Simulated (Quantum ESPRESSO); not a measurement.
# Si/GaP(110) interfaces, stepped through the in-plane cubic lattice constant, part 3 of 10

What law, if any, do the results for Si/GaP(110) interfaces follow against the in-plane cubic lattice constant?

Quantum ESPRESSO 7.5; plane-wave DFT, LDA, GBRV ultrasoft pseudopotentials.

So far. Step 2 (Variable-cell relaxation, 5.332 Å):  The last row is no step: it is a fresh SCF in the final cell with a new plane-wave basis, -0 meV from the row before.

## Step 5: Variable-cell relaxation, 5.332 Å

System of this step: GaP, held at a = 5.332 Å in the (110) plane. Symmetry: Imm2, No. 44, orthorhombic system. Conventional cell: a = 3.770 Å, b = 3.867 Å, c = 5.332 Å, α = 90.00°, β = 90.00°, γ = 90.00°. Nearest to Ga lie 4 P at 2.31 to 2.35 Å. Nearest to P lie 4 Ga at 2.31 to 2.35 Å. Farther neighbours are not listed.

m0.relax.in reads:

```
&control
  prefix = 'm0.relax'
  outdir = './out'
  pseudo_dir = './pseudo'
  nstep = 70
  forc_conv_thr = 0.0004
  calculation = 'vc-relax'
/
&system
  ibrav = 0
  nat = 4
  ntyp = 2
  ecutwfc = 48
  ecutrho = 240
  occupations = 'smearing'
  smearing = 'fd'
  degauss = 0.002
/
&electrons
  conv_thr = 1e-09
  mixing_beta = 0.4
  electron_maxstep = 120
/
&ions
/
&cell
  cell_dofree = 'z'
  press_conv_thr = 0.4
/
ATOMIC_SPECIES
  Ga  69.7230  ga_lda_v1.4.uspp.F.UPF
  P   30.9738  p_lda_v1.5.uspp.F.UPF
CELL_PARAMETERS angstrom
  5.33200000000000 0.00000000000000 0.00000000000000
  0.00000000000000 3.77029335728667 0.00000000000000
  0.00000000000000 0.00000000000000 3.86718989656894
ATOMIC_POSITIONS crystal
  Ga  0.000000000000 0.000000000000 0.000000000000
  P   0.250000000000 0.500000000000 0.000000000000
  Ga  0.500000000000 0.500000000000 0.500000000000
  P   0.750000000000 0.000000000000 0.500000000000
K_POINTS automatic
  3 4 4 0 0 0
```

Command:

```console
> OMP_NUM_THREADS=1 mpirun -n 4 pw.x -nk 2 -in m0.relax.in > m0.relax.out
```

The log of the run:

```text
[banner, memory and clock lines left out]
Program PWSCF v.7.5 starts

          URL

     Found identity + ( -0.5000 -0.5000 -0.5000) symmetry
     This is a supercell, fractional translations are disabled
     Message from routine setup:
     using ibrav=0 with symmetry is DISCOURAGED, use correct ibrav instead

     bravais-lattice index     =            0
     lattice parameter (alat)  =      10.0760  a.u.
     unit-cell volume          =     524.6351 (a.u.)^3
     number of atoms/cell      =            4
     number of atomic types    =            2
     number of electrons       =        48.00
     number of Kohn-Sham states=           29
     kinetic-energy cutoff     =      48.0000  Ry
     charge density cutoff     =     240.0000  Ry
     scf convergence threshold =      1.0E-09
     mixing beta               =       0.4000
     number of iterations used =            8  plain     mixing
     energy convergence thresh.=      1.0E-04
     force convergence thresh. =      4.0E-04
     press convergence thresh. =      4.0E-01
     Exchange-correlation=  SLA  PZ   NOGX NOGC
                           (   1   1   0   0   0   0   0)
     nstep                     =           70

     celldm(1)=  10.076020  celldm(2)=   0.000000  celldm(3)=   0.000000
     celldm(4)=   0.000000  celldm(5)=   0.000000  celldm(6)=   0.000000

     crystal axes: (cart. coord. in units of alat)
               a(1) = (   1.000000   0.000000   0.000000 )
               a(2) = (   0.000000   0.707107   0.000000 )
               a(3) = (   0.000000   0.000000   0.725279 )

     reciprocal axes: (cart. coord. in units 2 pi/alat)
               b(1) = (  1.000000  0.000000  0.000000 )
               b(2) = (  0.000000  1.414214  0.000000 )
               b(3) = (  0.000000  0.000000  1.378779 )

     PseudoPot. # 1 for Ga read from file:
     ./pseudo/ga_lda_v1.4.uspp.F.UPF
     Pseudo is Ultrasoft + core correction, Zval = 19.0
     Generated by new atomic code, or converted to UPF format
     Using radial grid of  871 points,  6 beta functions with:
                l(1) =   0
                l(2) =   0
                l(3) =   1
                l(4) =   1
                l(5) =   2
                l(6) =   2
     Q(r) pseudized with  8 coefficients,  rinner =    1.250   1.250   1.250
                                                       1.250   1.250

     PseudoPot. # 2 for P  read from file:
     ./pseudo/p_lda_v1.5.uspp.F.UPF
     Pseudo is Ultrasoft + core correction, Zval =  5.0
     Generated by new atomic code, or converted to UPF format
     Using radial grid of  903 points,  6 beta functions with:
                l(1) =   0
                l(2) =   0
                l(3) =   1
                l(4) =   1
                l(5) =   2
                l(6) =   2
     Q(r) pseudized with  8 coefficients,  rinner =    1.300   1.300   1.300
                                                       1.300   1.300

     atomic species   valence    mass     pseudopotential
     Ga               19.00    69.72300     Ga( 1.00)
     P                 5.00    30.97380     P ( 1.00)

      4 Sym. Ops. (no inversion) found

   Cartesian axes

     site n.     atom                  positions (alat units)
         1        Ga     tau(   1) = (   0.0000000   0.0000000   0.0000000  )
         2        P      tau(   2) = (   0.2500000   0.3535534   0.0000000  )
         3        Ga     tau(   3) = (   0.5000000   0.3535534   0.3626397  )
         4        P      tau(   4) = (   0.7500000   0.0000000   0.3626397  )

     number of k points=    18  Fermi-Dirac smearing, width (Ry)=  0.0020
                       cart. coord. in units 2pi/alat
        k(    1) = (   0.0000000   0.0000000   0.0000000), wk =   0.0416667
        k(    2) = (   0.0000000   0.0000000   0.3446947), wk =   0.0833333
        k(    3) = (   0.0000000   0.0000000  -0.6893895), wk =   0.0416667
        k(    4) = (   0.0000000   0.3535534   0.0000000), wk =   0.0833333
        k(    5) = (   0.0000000   0.3535534   0.3446947), wk =   0.1666667
        k(    6) = (   0.0000000   0.3535534  -0.6893895), wk =   0.0833333
        k(    7) = (   0.0000000  -0.7071068   0.0000000), wk =   0.0416667
        k(    8) = (   0.0000000  -0.7071068   0.3446947), wk =   0.0833333
        k(    9) = (   0.0000000  -0.7071068  -0.6893895), wk =   0.0416667
        k(   10) = (   0.3333333   0.0000000   0.0000000), wk =   0.0833333
        k(   11) = (   0.3333333   0.0000000   0.3446947), wk =   0.1666667
        k(   12) = (   0.3333333   0.0000000  -0.6893895), wk =   0.0833333
        k(   13) = (   0.3333333   0.3535534   0.0000000), wk =   0.1666667
        k(   14) = (   0.3333333   0.3535534   0.3446947), wk =   0.3333333
        k(   15) = (   0.3333333   0.3535534  -0.6893895), wk =   0.1666667
        k(   16) = (   0.3333333  -0.7071068   0.0000000), wk =   0.0833333
        k(   17) = (   0.3333333  -0.7071068   0.3446947), wk =   0.1666667
        k(   18) = (   0.3333333  -0.7071068  -0.6893895), wk =   0.0833333

     Dense  grid:    32955 G-vectors     FFT dimensions: (  50,  36,  40)

     Smooth grid:    23607 G-vectors     FFT dimensions: (  45,  32,  36)

     Initial potential from superposition of free atoms

     starting charge      45.9997, renormalised to      48.0000
     Starting wfcs are   32 randomized atomic wfcs

     per-process dynamical memory:    44.0 Mb

     Self-consistent Calculation

     iteration #  1     ecut=    48.00 Ry     beta= 0.40
     Davidson diagonalization with overlap
     ethr =  1.00E-02,  avg # of iterations =  3.7

     total energy              =    -855.41091766 Ry
     estimated scf accuracy    <      14.23044137 Ry

     iteration #  2     ecut=    48.00 Ry     beta= 0.40
     Davidson diagonalization with overlap
     ethr =  1.00E-02,  avg # of iterations =  3.0

     total energy              =    -861.05796884 Ry
     estimated scf accuracy    <       1.88492031 Ry

     iteration #  3     ecut=    48.00 Ry     beta= 0.40
     Davidson diagonalization with overlap
     ethr =  3.93E-03,  avg # of iterations =  2.0

     total energy              =    -861.12379264 Ry
     estimated scf accuracy    <       0.20575226 Ry

     iteration #  4     ecut=    48.00 Ry     beta= 0.40
     Davidson diagonalization with overlap
     ethr =  4.29E-04,  avg # of iterations =  2.0

     total energy              =    -861.18212940 Ry
     estimated scf accuracy    <       0.00519984 Ry

     iteration #  5     ecut=    48.00 Ry     beta= 0.40
     Davidson diagonalization with overlap
     ethr =  1.08E-05,  avg # of iterations =  6.2
[...]
iteration # 12     ecut=    48.00 Ry     beta= 0.40
     Davidson diagonalization with overlap
     ethr =  6.46E-13,  avg # of iterations =  2.6

     total energy              =    -861.18320484 Ry
     estimated scf accuracy    <          2.4E-11 Ry

     iteration # 13     ecut=    48.00 Ry     beta= 0.40
     Davidson diagonalization with overlap
     ethr =  1.00E-13,  avg # of iterations =  2.7

     End of self-consistent calculation

          k = 0.0000 0.0000 0.0000 (  2929 PWs)   bands (ev):

   -85.6592 -85.6592 -85.6528 -85.6527 -85.6523 -85.6521  -6.7230  -6.5924
    -6.5917  -6.5872  -6.5234  -6.5177  -6.5125  -6.4780  -6.4730  -6.4466
    -4.7634  -1.4957   1.0816   5.0753   5.3280   8.0245   8.1521   8.1908
     9.3717   9.7731  10.0846  11.7807  11.8935

          k = 0.0000 0.0000 0.3467 (  2922 PWs)   bands (ev):

   -85.6591 -85.6590 -85.6528 -85.6527 -85.6522 -85.6521  -6.7045  -6.6285
    -6.5809  -6.5721  -6.5359  -6.5281  -6.5033  -6.4757  -6.4756  -6.4573
    -4.2147  -1.5809   1.2888   3.8422   5.2100   5.7709   6.6323   7.8820
    10.2039  11.3583  12.4381  12.5205  12.5632

          k = 0.0000 0.0000-0.6933 (  2916 PWs)   bands (ev):

   -85.6590 -85.6590 -85.6528 -85.6528 -85.6521 -85.6521  -6.6750  -6.6750
    -6.5559  -6.5559  -6.5541  -6.5541  -6.4787  -6.4787  -6.4730  -6.4730
    -2.7920  -2.7920   2.5077   2.5077   4.4756   4.4756   6.8707   6.8707
    11.2983  11.2983  13.9019  13.9020  14.0019

          k = 0.0000 0.3536 0.0000 (  2940 PWs)   bands (ev):

   -85.6592 -85.6591 -85.6528 -85.6527 -85.6523 -85.6522  -6.7059  -6.6328
    -6.5794  -6.5706  -6.5403  -6.5233  -6.5018  -6.4770  -6.4744  -6.4587
    -4.1877  -1.5115   1.2981   3.9190   5.3188   5.5426   6.7155   7.7299
     9.8911  11.0489  12.3186  12.3251  13.0326

          k = 0.0000 0.3536 0.3467 (  2927 PWs)   bands (ev):

   -85.6591 -85.6591 -85.6528 -85.6528 -85.6522 -85.6521  -6.7015  -6.6693
    -6.5543  -6.5511  -6.5461  -6.5219  -6.4959  -6.4940  -6.4640  -6.4637
    -3.6628  -1.4078   1.2694   4.2700   4.3367   4.4228   6.3104   6.3335
    10.1341  11.7741  12.6401  13.0527  14.0235

          k = 0.0000 0.3536-0.6933 (  2930 PWs)   bands (ev):

   -85.6591 -85.6591 -85.6529 -85.6529 -85.6521 -85.6521  -6.7004  -6.7004
    -6.5386  -6.5386  -6.5294  -6.5294  -6.5008  -6.5008  -6.4599  -6.4599
    -2.3118  -2.3118   2.0818   2.0818   4.8441   4.8441   5.4406   5.4406
    10.8444  10.8444  11.5476  11.5476  14.7927

          k = 0.0000-0.7071 0.0000 (  2936 PWs)   bands (ev):

   -85.6592 -85.6592 -85.6527 -85.6527 -85.6523 -85.6522  -6.6808  -6.6808
    -6.5564  -6.5564  -6.5507  -6.5507  -6.4757  -6.4757  -6.4751  -6.4751
    -2.7016  -2.7016   2.5278   2.5278   4.5155   4.5155   6.6973   6.6973
    11.0312  11.0313  13.7761  13.7761  13.8795

          k = 0.0000-0.7071 0.3467 (  2914 PWs)   bands (ev):

   -85.6590 -85.6590 -85.6527 -85.6527 -85.6522 -85.6522  -6.7033  -6.7033
    -6.5383  -6.5383  -6.5291  -6.5291  -6.5008  -6.5008  -6.4586  -6.4586
    -2.2518  -2.2518   2.0502   2.0502   4.8588   4.8588   5.4281   5.4281
    10.7996  10.7996  11.4313  11.4313  14.3881

          k = 0.0000-0.7071-0.6933 (  2924 PWs)   bands (ev):

   -85.6589 -85.6589 -85.6529 -85.6529 -85.6521 -85.6521  -6.7247  -6.7247
    -6.5182  -6.5182  -6.5142  -6.5142  -6.5130  -6.5130  -6.4515  -6.4515
    -1.5427  -1.5427   1.0170   1.0170   5.2628   5.2628   5.2753   5.2753
     9.5394   9.5395   9.7750   9.7750  18.8268

          k = 0.3333 0.0000 0.0000 (  2910 PWs)   bands (ev):

   -85.6592 -85.6589 -85.6527 -85.6526 -85.6522 -85.6522  -6.6963  -6.6311
    -6.5745  -6.5728  -6.5372  -6.5332  -6.5107  -6.4876  -6.4664  -6.4532
    -4.2516  -2.8535   2.9676   5.5702   5.8145   5.8568   6.8991   7.1127
     9.5773  10.7034  10.8686  12.0230  13.4467

          k = 0.3333 0.0000 0.3467 (  2924 PWs)   bands (ev):

   -85.6592 -85.6591 -85.6528 -85.6528 -85.6521 -85.6521  -6.6878  -6.6492
    -6.5715  -6.5701  -6.5496  -6.5459  -6.4944  -6.4798  -6.4677  -6.4578
    -3.7454  -2.5288   1.9579   3.5205   5.1885   6.1852   7.2036   7.3300
    10.3948  10.6930  12.5949  12.8426  13.0978

          k = 0.3333 0.0000-0.6933 (  2928 PWs)   bands (ev):

   -85.6591 -85.6591 -85.6529 -85.6529 -85.6521 -85.6521  -6.6804  -6.6804
    -6.5618  -6.5618  -6.5598  -6.5598  -6.4734  -6.4734  -6.4654  -6.4654
    -2.6235  -2.6235   1.3669   1.3670   6.3136   6.3136   6.9446   6.9446
    10.4392  10.4392  12.6960  12.6960  12.9964

          k = 0.3333 0.3536 0.0000 (  2912 PWs)   bands (ev):

   -85.6592 -85.6590 -85.6527 -85.6526 -85.6522 -85.6521  -6.6901  -6.6532
    -6.5697  -6.5696  -6.5525  -6.5425  -6.4927  -6.4784  -6.4687  -6.4586
    -3.7167  -2.4888   2.0481   3.6449   5.1837   5.9654   7.0154   7.2856
    10.2414  10.4317  12.6908  12.9600  13.0965

          k = 0.3333 0.3536 0.3467 (  2936 PWs)   bands (ev):

   -85.6592 -85.6591 -85.6528 -85.6528 -85.6522 -85.6521  -6.6895  -6.6702
    -6.5612  -6.5539  -6.5535  -6.5375  -6.4871  -6.4840  -6.4682  -6.4675
    -3.2291  -2.1544   1.8682   3.2326   4.0197   5.1312   6.1389   6.9097
    11.3460  11.7719  12.4532  13.4128  13.4807

          k = 0.3333 0.3536-0.6933 (  2934 PWs)   bands (ev):

   -85.6591 -85.6591 -85.6529 -85.6529 -85.6522 -85.6522  -6.6928  -6.6928
    -6.5508  -6.5508  -6.5376  -6.5376  -6.4872  -6.4871  -6.4656  -6.4656
    -2.1631  -2.1630   1.5398   1.5398   4.6645   4.6645   6.0599   6.0599
    10.7358  10.7358  13.3467  13.3467  14.5373

          k = 0.3333-0.7071 0.0000 (  2934 PWs)   bands (ev):

   -85.6592 -85.6592 -85.6527 -85.6527 -85.6523 -85.6523  -6.6873  -6.6873
    -6.5595  -6.5595  -6.5593  -6.5593  -6.4697  -6.4697  -6.4670  -6.4670
    -2.5321  -2.5321   1.4109   1.4109   6.2972   6.2972   6.7712   6.7713
    10.1977  10.1977  12.6341  12.6341  12.8351

          k = 0.3333-0.7071 0.3467 (  2938 PWs)   bands (ev):

   -85.6592 -85.6592 -85.6528 -85.6528 -85.6522 -85.6522  -6.6964  -6.6964
    -6.5500  -6.5500  -6.5377  -6.5377  -6.4868  -6.4868  -6.4638  -6.4638
    -2.1032  -2.1032   1.5444   1.5444   4.6217   4.6217   6.0194   6.0194
    10.7045  10.7046  13.2267  13.2267  14.4742

          k = 0.3333-0.7071-0.6933 (  2936 PWs)   bands (ev):

   -85.6592 -85.6592 -85.6529 -85.6529 -85.6521 -85.6521  -6.7088  -6.7088
    -6.5376  -6.5376  -6.5199  -6.5199  -6.4981  -6.4981  -6.4624  -6.4624
    -1.4546  -1.4546   1.1832   1.1832   4.4982   4.4982   4.5895   4.5895
    11.5020  11.5020  11.7561  11.7561  15.7643

     the Fermi energy is     8.7395 ev

!    total energy              =    -861.18320484 Ry
     estimated scf accuracy    <          8.3E-12 Ry
     smearing contrib. (-TS)   =      -0.00000000 Ry
     internal energy E=F+TS    =    -861.18320484 Ry

     The total energy is F=E-TS. E is the sum of the following terms:
     one-electron contribution =    -783.47312744 Ry
     hartree contribution      =     408.80576812 Ry
     xc contribution           =    -107.48587853 Ry
     ewald contribution        =    -379.02996699 Ry

     convergence has been achieved in  13 iterations

     Forces acting on atoms (cartesian axes, Ry/au):

     atom    1 type  1   force =     0.00012289    0.00000000    0.00000000
     atom    2 type  2   force =    -0.00012224    0.00000000    0.00000000
     atom    3 type  1   force =     0.00012150    0.00000000    0.00000000
     atom    4 type  2   force =    -0.00012215    0.00000000    0.00000000

     Total force =     0.000244     Total SCF correction =     0.000002

     Computing stress (Cartesian axis) and pressure

          total   stress  (Ry/bohr**3)                   (kbar)     P=       12.20
   0.00006367   0.00000000   0.00000000            9.37        0.00        0.00
   0.00000000   0.00018920   0.00000000            0.00       27.83        0.00
   0.00000000   0.00000000  -0.00000400            0.00        0.00       -0.59

     XML data file, charge density, pseudopotentials, collected wavefunctions

                                        0.00s GPU  (    2171 calls)
```

The job ended after 42 s (4 MPI ranks of Arm Neoverse V1, shared host; peak memory 0.34 GiB).

The steps of the relaxation:

| step | energy less that of the first step (eV) | largest force (eV/Å) | volume (Å³) |
| --- | --- | --- | --- |
| 1 | 0.0000 | 0.2163 | 77.74 |
| 2 | -0.0047 | 0.1016 | 77.51 |
| 3 | -0.0060 | 0.0106 | 77.30 |
| 4 | -0.0060 | 0.0032 | 77.30 |
| 5 | -0.0053 | 0.0032 | 77.30 |

```
     cell as run  before  after  change
           a (Å)   5.332  5.332  +0.0 %
           b (Å)   3.770  3.770  -0.0 %
           c (Å)   3.867  3.845  -0.6 %
volume (Å³/atom)   19.44  19.33  -0.6 %
```

Final coordinates:

```xyz
4
Lattice="5.3320 0.0000 0.0000 0.0000 3.7703 0.0000 0.0000 0.0000 3.8453" Properties=species:S:1:pos:R:3 pbc="T T T"
Ga   -0.0082    0.0000    0.0000
P     1.3412    1.8851    0.0000
Ga    2.6578    1.8851    1.9226
P     4.0072    0.0000    1.9226
```

 The last row is no step: it is a fresh SCF in the final cell with a new plane-wave basis, +1 meV from the row before.

This step gave:

* free energy: -11716.9944 eV
* Fermi energy: 8.739 eV

(Continued in part 4 of 10.)

[Logs are printed without paths, hosts, clocks, repeated set-up lines and the standing remarks that a program may print on its own settings, such as how far it seeks lower states.]

[Hosts, paths, dates, database ids (printed as entryN), source tags and the programs' standing remarks are cut or masked in the printed files.]

[Maps of the electrostatic potential energy from the unnamed code leave out the sawtooth potential of an applied field or a dipole correction, so their vacuum need not be flat; planar profiles and work functions include it.]
